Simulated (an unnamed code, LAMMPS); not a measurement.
# Amorphous Hg33S25Se8 (66 atoms): cost and accuracy of settings, part 2 of 3

One fixed geometry of amorphous Hg33S25Se8 (66 atoms) is solved on a ladder of settings. A setting counts as converged where the r.m.s. difference of forces stays under 1 % of the r.m.s. force.

unnamed code; Kohn-Sham DFT, PBE, PAW (set soft_2, large core), plane waves.

The cell: 33 Hg, 25 S and 8 Se. The quench rate of 10 K/ps is many orders above laboratory rates. The network of bonds at the start is that of the classical potential that made the cell. Only the Γ point is sampled in the main run, in a cell whose shortest periodic width is 12 Å. No spin–orbit coupling is included.

So far. Step 3 (Plane-wave single point): The r.m.s. force component of 0.36 eV/Å and the pressure of 0.50 GPa set the scale for the differences below.

## 4. Support functions medium

With localised support functions most steps grow linearly with size, though the diagonalisation grows faster unless the density matrix is cut; this run measures error and cost at this size.

This step: Kohn-Sham DFT, PBE, PAW (set soft_2, large core), localised support functions (medium) (unnamed code).

input.yaml

```yaml
crystal:
  lattice:
    - [12.034, 0.0, 0.0]
    - [0.0, 12.034, 0.0]
    - [0.0, 0.0, 12.034]
  atoms:
    [... the 66 atom lines of step 3 ...]
kpoints:
  mp_grid: { grid: [1, 1, 1] }
hamiltonian:
  xc: pbe
  pseudopotentials: { kind: paw, core: large }
scf:
  occupations: { method: fermi_dirac, width: 0.025 }
  eigensolver: { kind: { support_functions: { accuracy: medium } } }
  max_iter: 150
output:
  forces: true
  stress: true
  populations: true
  dos:
    method: { smearing: { sigma: 0.08 } }
    de: 0.1
    projected: { site_lists: { Hg: [Hg], S: [S], Se: [Se] } }
  eigenvalues: true
```

Run with:

```sh
$ dft run input.yaml --threads 4 --pin off --max-ram 8192MiB --backend cpu --events-out ev --progress --plain --runs-dir out
```

Numbers of over 12 decimals in the logs are rounded to 6 here.

Output:

```text
Warning: scf.eigensolver.kind.support_functions: disabling space-group detection — the functions' gradient is summed over unrotated k-points, so no spatial operation reduces the k-mesh or symmetrises the density; time reversal is kept, so that k and −k are solved as one point where they differ and the mesh holds both, and exact exchange and, on two spinor components, a DFT+U term hold to it where the run has them: [...]
settings of this run that can trade accuracy for cost: scf.eigensolver.kind.support_functions [...]
[...]
Crystal: 66 atoms, lattice volume = 1742.730 Å³
Basis set: ecut = 420 eV, 34049 PW (Γ), exchange–correlation on 162×162×162 points (8 copies of the dense FFT grid, shifted against one another)
Bands: 357, of which v1, the nominal top of the filled ones, is band 297 counted from 1 (296 counted from 0)
Symmetry: 1 space group operations
k-points: 1
[...]
SCF iter   1: F=—  HF=-406385.264123 eV  |F-HF|=—  |Δ(HF+E_count)|=         —  Δρ=4.04e-2  dr2=5.85e1  ethr=1.00e-1
[...]
SCF iter  16: F=—  HF=-406456.753283 eV  |F-HF|=—  |Δ(HF+E_count)|=   4.52e-3  Δρ=7.86e-6  dr2=3.32e-6  ethr=9.21e-10  κ⁻¹=4.1e-4(r=7)
SCF iter  17: F=-406456.757231 eV  HF=-406456.757231 eV  |F-HF|=8.95e-8  |Δ(HF+E_count)|=   3.95e-3  Δρ=3.55e-6  dr2=5.82e-7  ethr=5.60e-10
SCF 1 converged in 17 iterations: F = -406456.843569 eV  dr2 = 5.82e-7
[...]
output.dos: on the support functions the solved levels are converged up to 3.488 eV from the Fermi level, so that the curves end at 3.008 eV, below the run's highest bands: a larger scf.n_extra_bands or scf.max_iter (beside forces or a stress its default or more) can extend them
SCF converged after 17 iterations
Stability not checked: this state was not tested for a lower state beside it, because the mixer in use, unlike msr1, does not test its closes by its own steps (another_mixer; see scf.mixing.algorithm and scf.lower_state_search)
Free energy (F): -406456.843569 eV
[...]
Internal energy: -406456.800184 eV  (E = F + TS)
E sigma→0 (E₀):  -406456.821877 eV
Entropy (-TS):   -0.043385 eV (-0.657 meV/atom)
Fermi energy:    6.805110 eV
[...]
Σ components = -406456.843569   (vs F -406456.843569, Δ=0.00e0)
--- Forces (eV/Å), atoms counted from 1 ---
  atom   1  Hg    -0.12910952    -0.47694583    -0.19566588
  atom   2  Hg     0.40992956     0.06489247    -0.34923555
  atom   3  Hg    -0.18238367     0.22349232    -0.16768728
  atom   4  Hg     0.07176426    -0.03515154    -0.11067498
[...]
atom  66  Se     0.16829186    -0.06507693    -0.26743790
  max |Σ_I F_I| component: 5.61e-3 eV/Å
--- Stress (GPa, compression-positive) ---
        0.528618       0.108179       0.250566
        0.108179       0.630937      -0.144487
        0.250566      -0.144487       0.394397
  P = ⅓ Tr σ = 0.5180 GPa (5.180 kbar)
--- Band table (eV) ---
[...]
--- Löwdin populations: 66 sites ---
  site symbol       q [e]
     0     Hg     11.0898
     1     Hg     11.1350
     2     Hg     10.9996
[...]
65     Se      6.8449
  spilling = 0.010461 (of n_electrons = 594.000000)
[...]
```

Wall time 3.1 min (4 threads of Arm Neoverse V1, shared host); peak memory 3.1 GiB.

The program notes that the band table was not solved further than the SCF left it and it switched symmetry off.

Keys that differ from the reference: support_functions.accuracy = "medium" and scf.max_iter = 150.

Forces differ from the reference by 1.0 meV/Å r.m.s., 0.29 % of their size, well within a tolerance of 1 %; the energy by -1.4 meV/atom. It took 3.1 min and 17 cycles; the reference's time can't be set against it, since the two runs asked for unlike analyses.

## 5. K-mesh 2×2×2

Large cells are often run on few k-points; this run checks whether the reference had enough.

This step: Kohn-Sham DFT, PBE, PAW (set soft_2, large core), plane waves (unnamed code).

input.yaml, the sections that differ from step 4:

```yaml
kpoints:
  mp_grid: { grid: [2, 2, 2] }
scf:
  occupations: { method: fermi_dirac, width: 0.025 }
output:
  forces: true
  stress: true
  populations: intrinsic
  dos:
    method: { smearing: { sigma: 0.08 } }
    de: 0.1
    projected: { site_lists: { Hg: [Hg], S: [S], Se: [Se] } }
  eigenvalues: true
# crystal, hamiltonian: as in step 4
```

Output:

```text
[...]
Crystal: 66 atoms, lattice volume = 1742.730 Å³
Basis set: ecut = 420 eV, 34049 PW (Γ), exchange–correlation on 162×162×162 points (8 copies of the dense FFT grid, shifted against one another)
Bands: 363, of which v1, the nominal top of the filled ones, is band 297 counted from 1 (296 counted from 0)
Symmetry: 1 space group operations
[...]
k-points: 8
[...]
SCF iter   1: F=—  HF=-406459.343895 eV  |F-HF|=—  |Δ(HF+E_count)|=         —  Δρ=2.04e-2  dr2=1.45e1  ethr=3.10e-3  ⟨swp⟩=8.6  Hψ=14110  notcnv=0  defer=80
[...]
SCF iter  14: F=—  HF=-406456.693866 eV  |F-HF|=—  |Δ(HF+E_count)|=   8.01e-8  Δρ=2.64e-6  dr2=3.22e-7  ethr=2.04e-10  ⟨swp⟩=2.0  Hψ=4591  notcnv=0  defer=398
SCF iter  15: F=-406456.693865 eV  HF=-406456.693866 eV  |F-HF|=8.08e-8  |Δ(HF+E_count)|=   2.63e-8  Δρ=1.42e-6  dr2=9.94e-8  ethr=1.68e-11  ⟨swp⟩=13.1  Hψ=16288  notcnv=0
SCF 1 converged in 15 iterations: F = -406456.693865 eV  dr2 = 9.94e-8
[...]
SCF converged after 15 iterations
Free energy (F): -406456.693865 eV
[...]
Internal energy: -406456.630917 eV  (E = F + TS)
E sigma→0 (E₀):  -406456.662391 eV
Entropy (-TS):   -0.062949 eV (-0.954 meV/atom)
Fermi energy:    6.780934 eV
[...]
Σ components = -406456.693865   (vs F -406456.693865, Δ=0.00e0)
--- Forces (eV/Å), atoms counted from 1 ---
  atom   1  Hg    -0.20668001    -0.59097378    -0.19595816
  atom   2  Hg     0.33146828     0.13000143    -0.34439541
  atom   3  Hg    -0.17714803     0.30765637    -0.18386144
  atom   4  Hg     0.08770069    -0.04792776    -0.16554057
[...]
atom  66  Se     0.10120345     0.02265623    -0.06901605
  max |Σ_I F_I| component: 2.20e-5 eV/Å
--- Stress (GPa, compression-positive) ---
        0.353635       0.046660       0.212789
        0.046660       0.494836      -0.242018
        0.212789      -0.242018       0.496953
  P = ⅓ Tr σ = 0.4485 GPa (4.485 kbar)
--- Band table (eV; the first three rows and the last of 8) ---
[...]
--- intrinsic populations: 66 sites ---
  site symbol       q [e]
     0     Hg     11.1166
     1     Hg     11.1821
     2     Hg     11.0629
[...]
65     Se      7.0376
  spilling = 0.000000 (of n_electrons = 594.000000)
```

It took 5.6 min on 4 threads; peak memory 5.7 GiB; 20 min of CPU time.

The program notes that it cut back its work space to fit the memory limit.

Forces differ from the reference by 90 meV/Å r.m.s., 25 % of their size, far over a tolerance of 1 %; the energy by +0.86 meV/atom and the pressure by -0.055 GPa. It took 5.6 min and 15 cycles; the reference's time can't be set against it, since the two runs asked for unlike analyses. This is the tighter run, so the reference isn't converged in this setting (nor is this run shown to be).

## 6. Accuracy high

The program's preset is set to high. The cutoff stays at 420 eV, so this doesn't test the plane-wave basis.

input.yaml, the sections that differ from step 5:

```yaml
kpoints:
  mp_grid: { grid: [1, 1, 1] }
output:
  forces: true
  stress: true
  populations: true
  dos:
    method: { smearing: { sigma: 0.1 } }
    de: 0.1
    projected: { site_lists: { Hg: [Hg], S: [S], Se: [Se] } }
  eigenvalues: true
accuracy: high
# crystal, hamiltonian, scf: as in step 5
```

Output:

```text
[...]
Crystal: 66 atoms, lattice volume = 1742.730 Å³
Basis set: ecut = 420 eV, 34049 PW (Γ), exchange–correlation on 192×192×192 points (8 copies of the dense FFT grid, shifted against one another)
Bands: 363, of which v1, the nominal top of the filled ones, is band 297 counted from 1 (296 counted from 0)
Symmetry: 1 space group operations
[...]
k-points: 1
[...]
SCF iter   1: F=—  HF=-406459.460018 eV  |F-HF|=—  |Δ(HF+E_count)|=         —  Δρ=2.06e-2  dr2=1.45e1  ethr=3.10e-3  ⟨swp⟩=8.0  Hψ=1713  notcnv=0
[...]
SCF iter  15: F=—  HF=-406456.750714 eV  |F-HF|=—  |Δ(HF+E_count)|=  4.66e-10  Δρ=1.87e-7  dr2=1.26e-9  ethr=1.69e-12  ⟨swp⟩=2.0  Hψ=419  notcnv=0
SCF iter  16: F=-406456.750714 eV  HF=-406456.750714 eV  |F-HF|=0.00e0  |Δ(HF+E_count)|=  5.82e-11  Δρ=8.07e-8  dr2=2.24e-10  ethr=1.00e-12  ⟨swp⟩=5.0  Hψ=1254  notcnv=0
SCF 1 converged in 16 iterations: F = -406456.750714 eV  dr2 = 2.24e-10
[...]
SCF converged after 16 iterations
Free energy (F): -406456.750714 eV
[...]
Internal energy: -406456.706180 eV  (E = F + TS)
E sigma→0 (E₀):  -406456.728447 eV
Entropy (-TS):   -0.044534 eV (-0.675 meV/atom)
Fermi energy:    6.803770 eV
[...]
Σ components = -406456.750714   (vs F -406456.750714, Δ=0.00e0)
--- Forces (eV/Å), atoms counted from 1 ---
  atom   1  Hg    -0.12857327    -0.47607867    -0.19607148
  atom   2  Hg     0.40973195     0.06523240    -0.35037015
  atom   3  Hg    -0.18287590     0.22275103    -0.16634775
  atom   4  Hg     0.07163309    -0.03464989    -0.10976453
[...]
atom  66  Se     0.16698856    -0.06686227    -0.26818914
  max |Σ_I F_I| component: 1.77e-6 eV/Å
--- Stress (GPa, compression-positive) ---
        0.514085       0.108706       0.250881
        0.108706       0.616487      -0.144904
        0.250881      -0.144904       0.380297
  P = ⅓ Tr σ = 0.5036 GPa (5.036 kbar)
--- Band table (eV) ---
[...]
--- Löwdin populations: 66 sites ---
  site symbol       q [e]
     0     Hg     11.0898
     1     Hg     11.1349
     2     Hg     10.9996
[...]
65     Se      6.8445
  spilling = 0.010473 (of n_electrons = 594.000000)
```

It took 40 s on 4 threads; peak memory 2.2 GiB.

Forces differ from the reference by 0.007 meV/Å r.m.s., 0.0019 % of their size, well within a tolerance of 1 %.

## 7. Cutoff 250 eV

A lower cutoff means fewer plane waves; the question is what that does to the forces. It goes from 420 to 250 eV.

input.yaml, as its differences from that of step 6:

```diff
@@ -19,3 +19,3 @@
   dos:
-    method: { smearing: { sigma: 0.1 } }
+    method: { smearing: { sigma: 0.15 } }
     de: 0.1
@@ -23,2 +23,3 @@
   eigenvalues: true
-accuracy: high
+basis:
+  ecutwfc: "250 eV"
```

Output:

```text
Warning: basis.ecutwfc = 250 eV is below the records' recommended 420 eV, and the density's cutoff is lower with it unless basis.ecutrho_ratio is high enough to keep the records' density cutoff: compare with a run at a higher cutoff
[...]
Crystal: 66 atoms, lattice volume = 1742.730 Å³
Basis set: ecut = 250 eV, 15515 PW (Γ), exchange–correlation on 128×128×128 points (8 copies of the dense FFT grid, shifted against one another)
Bands: 363, of which v1, the nominal top of the filled ones, is band 297 counted from 1 (296 counted from 0)
Symmetry: 1 space group operations
[...]
k-points: 1
[...]
SCF iter   1: F=—  HF=-406430.426126 eV  |F-HF|=—  |Δ(HF+E_count)|=         —  Δρ=1.97e-2  dr2=1.54e1  ethr=3.10e-3  ⟨swp⟩=9.0  Hψ=1757  notcnv=0
[...]
SCF iter  13: F=-406427.497114 eV  HF=-406427.497114 eV  |F-HF|=3.08e-8  |Δ(HF+E_count)|=   4.78e-8  Δρ=1.01e-6  dr2=3.93e-8  ethr=1.68e-11  ⟨swp⟩=11.0  Hψ=2100  notcnv=0
SCF 1 converged in 13 iterations: F = -406427.497114 eV  dr2 = 3.93e-8
[...]
SCF converged after 13 iterations
Free energy (F): -406427.497114 eV
[...]
Internal energy: -406427.453145 eV  (E = F + TS)
E sigma→0 (E₀):  -406427.475130 eV
Entropy (-TS):   -0.043970 eV (-0.666 meV/atom)
Fermi energy:    6.812132 eV
[...]
--- Forces (eV/Å), atoms counted from 1 ---
  atom   1  Hg    -0.09603083    -0.47776086    -0.19374227
  atom   2  Hg     0.39219422     0.11740282    -0.38847419
  atom   3  Hg    -0.19298937     0.22377896    -0.14237889
  atom   4  Hg     0.09516017     0.00984815    -0.12027149
  atom   5  Hg     0.21109331    -0.66175890     0.39723037
  atom   6  Hg     0.43847024     0.05333550     0.26299425
  atom   7  Hg    -0.33277863     0.45407940     0.01967814
  atom   8  Hg     0.65908659    -0.16890803     0.15350197
  atom   9  Hg    -0.47365789    -0.53079714     0.08128586
  atom  10  Hg     0.05350454    -0.04759581     0.31072507
  atom  11  Hg    -0.28059608     0.80429843     0.49717773
  atom  12  Hg     0.13650634     0.07805165     0.25291941
  atom  13  Hg     0.04585122     0.55692226     0.27367380
  atom  14  Hg    -0.04315883    -0.20512918     0.32653133
[...]
atom  65  Se    -0.14733204     0.72286484     0.54554306
  atom  66  Se     0.16297363    -0.04559174    -0.25653888
  max |Σ_I F_I| component: 2.62e-5 eV/Å
--- Stress (GPa, compression-positive) ---
        0.682584       0.116931       0.246358
        0.116931       0.769919      -0.121478
        0.246358      -0.121478       0.571052
  P = ⅓ Tr σ = 0.6745 GPa (6.745 kbar)
--- Band table (eV) ---
[...]
--- Löwdin populations: 66 sites ---
  site symbol       q [e]
     0     Hg     11.0900
     1     Hg     11.1360
     2     Hg     11.0003
[...]
65     Se      6.8492
  spilling = 0.010329 (of n_electrons = 594.000000)
```

Wall time 16 s (4 threads); peak memory 1.1 GiB.

The program notes that the cutoff lies under the one recommended for these potentials.

Forces differ from the reference by 19 meV/Å r.m.s., 5.3 % of their size, far over a tolerance of 1 %; the energy by +443 meV/atom and the pressure by +0.17 GPa. The setting is coarser than the default on purpose.

## 8. Functional PBEsol

PBEsol restores the gradient expansion of exchange for slowly varying densities and usually gives shorter bonds in solids than PBE.

This step: Kohn-Sham DFT, PBEsol, PAW (set soft_2, large core), plane waves (unnamed code).

input.yaml, the sections that differ from step 7:

```yaml
hamiltonian:
  xc: pbesol
  pseudopotentials: { kind: paw, core: large }
output:
  forces: true
  stress: true
  populations: true
  dos:
    method: { smearing: { sigma: 0.1 } }
    de: 0.1
    projected: { site_lists: { Hg: [Hg], S: [S], Se: [Se] } }
  eigenvalues: true
# crystal, kpoints, scf: as in step 7
# basis: removed
```

Output:

```text
[...]
Crystal: 66 atoms, lattice volume = 1742.730 Å³
Basis set: ecut = 420 eV, 34049 PW (Γ), exchange–correlation on 162×162×162 points (8 copies of the dense FFT grid, shifted against one another)
Bands: 363, of which v1, the nominal top of the filled ones, is band 297 counted from 1 (296 counted from 0)
Symmetry: 1 space group operations
[...]
k-points: 1
[...]
SCF iter   1: F=—  HF=-400872.535148 eV  |F-HF|=—  |Δ(HF+E_count)|=         —  Δρ=1.95e-2  dr2=1.49e1  ethr=3.10e-3  ⟨swp⟩=8.0  Hψ=1720  notcnv=0
[...]
SCF iter  12: F=—  HF=-400869.851326 eV  |F-HF|=—  |Δ(HF+E_count)|=   4.00e-8  Δρ=1.56e-6  dr2=1.06e-7  ethr=1.68e-11  ⟨swp⟩=15.0  Hψ=1966  notcnv=0
SCF iter  13: F=-400869.851326 eV  HF=-400869.851326 eV  |F-HF|=9.31e-9  |Δ(HF+E_count)|=   1.20e-8  Δρ=6.02e-7  dr2=1.30e-8  ethr=1.68e-11  ⟨swp⟩=3.0  Hψ=951  notcnv=0
SCF 1 converged in 13 iterations: F = -400869.851326 eV  dr2 = 1.30e-8
[...]
SCF converged after 13 iterations
Free energy (F): -400869.851326 eV
[...]
Internal energy: -400869.806143 eV  (E = F + TS)
E sigma→0 (E₀):  -400869.828734 eV
Entropy (-TS):   -0.045183 eV (-0.685 meV/atom)
Fermi energy:    6.651947 eV
[...]
Σ components = -400869.851326   (vs F -400869.851326, Δ=0.00e0)
--- Forces (eV/Å), atoms counted from 1 ---
  atom   1  Hg    -0.13576096    -0.48443058    -0.20582150
  atom   2  Hg     0.38079839     0.02154905    -0.28570770
  atom   3  Hg    -0.16750320     0.15322228    -0.18778992
  atom   4  Hg     0.02719755    -0.03812556    -0.09640465
[...]
atom  66  Se     0.24563641    -0.14117027    -0.35900570
  max |Σ_I F_I| component: 4.96e-5 eV/Å
--- Stress (GPa, compression-positive) ---
       -2.694212       0.142637       0.266598
        0.142637      -2.543475      -0.166680
        0.266598      -0.166680      -2.907720
  P = ⅓ Tr σ = -2.7151 GPa (-27.151 kbar)
--- Band table (eV) ---
[...]
--- Löwdin populations: 66 sites ---
  site symbol       q [e]
     0     Hg     11.1006
     1     Hg     11.1431
     2     Hg     11.0082
[...]
65     Se      6.8291
  spilling = 0.010957 (of n_electrons = 594.000000)
```

Wall time 35 s (4 threads); peak memory 2.1 GiB; 2.2 min of CPU time.

Forces differ from the reference by 57 meV/Å r.m.s., 16 % of their size; the pressure by -3.2 GPa.

## 9. Own harder PAW set (690 eV)

Another set of potentials is tried, to see how much of the result hangs on them. The valence count goes from 594 to 938 electrons, so the frozen core changes too. Besides, the cutoff goes from 420 to 690 eV.

This step: Kohn-Sham DFT, PBE, PAW (dft set), plane waves (unnamed code).

input.yaml, as its differences from that of step 8:

```diff
@@ -10,4 +10,4 @@
 hamiltonian:
-  xc: pbesol
-  pseudopotentials: { kind: paw, core: large }
+  xc: pbe
+  pseudopotentials: { kind: paw, source: dft }
 scf:
```

Output:

```text
[...]
Crystal: 66 atoms, lattice volume = 1742.730 Å³
Basis set: ecut = 690 eV, 71711 PW (Γ), exchange–correlation on 240×240×240 points (8 copies of the dense FFT grid, shifted against one another)
Bands: 563, of which v1, the nominal top of the filled ones, is band 469 counted from 1 (468 counted from 0)
Symmetry: 1 space group operations
[...]
k-points: 1
[...]
SCF iter   1: F=—  HF=-523273.413860 eV  |F-HF|=—  |Δ(HF+E_count)|=         —  Δρ=3.50e-2  dr2=8.89e1  ethr=3.10e-3  ⟨swp⟩=7.0  Hψ=2191  notcnv=0  defer=34
[...]
SCF iter  11: F=—  HF=-523263.586125 eV  |F-HF|=—  |Δ(HF+E_count)|=   2.77e-7  Δρ=3.42e-6  dr2=4.24e-7  ethr=2.50e-10  ⟨swp⟩=2.0  Hψ=904  notcnv=0  defer=75
SCF iter  12: F=-523263.586125 eV  HF=-523263.586125 eV  |F-HF|=5.86e-8  |Δ(HF+E_count)|=   4.55e-8  Δρ=1.41e-6  dr2=7.05e-8  ethr=1.07e-11  ⟨swp⟩=13.0  Hψ=3207  notcnv=0
SCF 1 converged in 12 iterations: F = -523263.586125 eV  dr2 = 7.05e-8
[...]
SCF converged after 12 iterations
Free energy (F): -523263.586125 eV
[...]
Internal energy: -523263.541575 eV  (E = F + TS)
E sigma→0 (E₀):  -523263.563850 eV
Entropy (-TS):   -0.044551 eV (-0.675 meV/atom)
Fermi energy:    8.606305 eV
[...]
Σ components = -523263.586125   (vs F -523263.586125, Δ=0.00e0)
--- Forces (eV/Å), atoms counted from 1 ---
  atom   1  Hg    -0.12831333    -0.47398046    -0.19669020
  atom   2  Hg     0.40902782     0.06549697    -0.35165209
  atom   3  Hg    -0.18366117     0.22380800    -0.16490683
  atom   4  Hg     0.07373199    -0.03222525    -0.11012393
[...]
atom  66  Se     0.16497054    -0.06585274    -0.26399132
  max |Σ_I F_I| component: 3.71e-5 eV/Å
--- Stress (GPa, compression-positive) ---
        0.547918       0.108884       0.250378
        0.108884       0.648730      -0.142130
        0.250378      -0.142130       0.414699
  P = ⅓ Tr σ = 0.5371 GPa (5.371 kbar)
--- Band table (eV) ---
[...]
--- Löwdin populations: 66 sites ---
  site symbol       q [e]
     0     Hg     19.1001
     1     Hg     19.1446
     2     Hg     19.0118
[...]
65     Se     16.8114
  spilling = 0.006943 (of n_electrons = 938.000000)
```

Elapsed: 94 s, on 4 threads; peak memory 5.5 GiB; 6.1 min of CPU time.

Keys that differ from the reference: hamiltonian.pseudopotentials.core removed and hamiltonian.pseudopotentials.source = "dft".

Forces differ from the reference by 1.8 meV/Å r.m.s., 0.48 % of their size; the pressure by +0.034 GPa. It took 94 s and 12 cycles; the reference's time can't be set against it, since the two runs asked for unlike analyses.

(Continued in part 3 of 3.)

[Logs are printed without paths, hosts, clocks, repeated set-up lines and the standing remarks that a program may print on its own settings, such as how far it seeks lower states.]

[Hosts, paths, dates, database ids (printed as entryN), source tags and the programs' standing remarks are cut or masked in the printed files.]
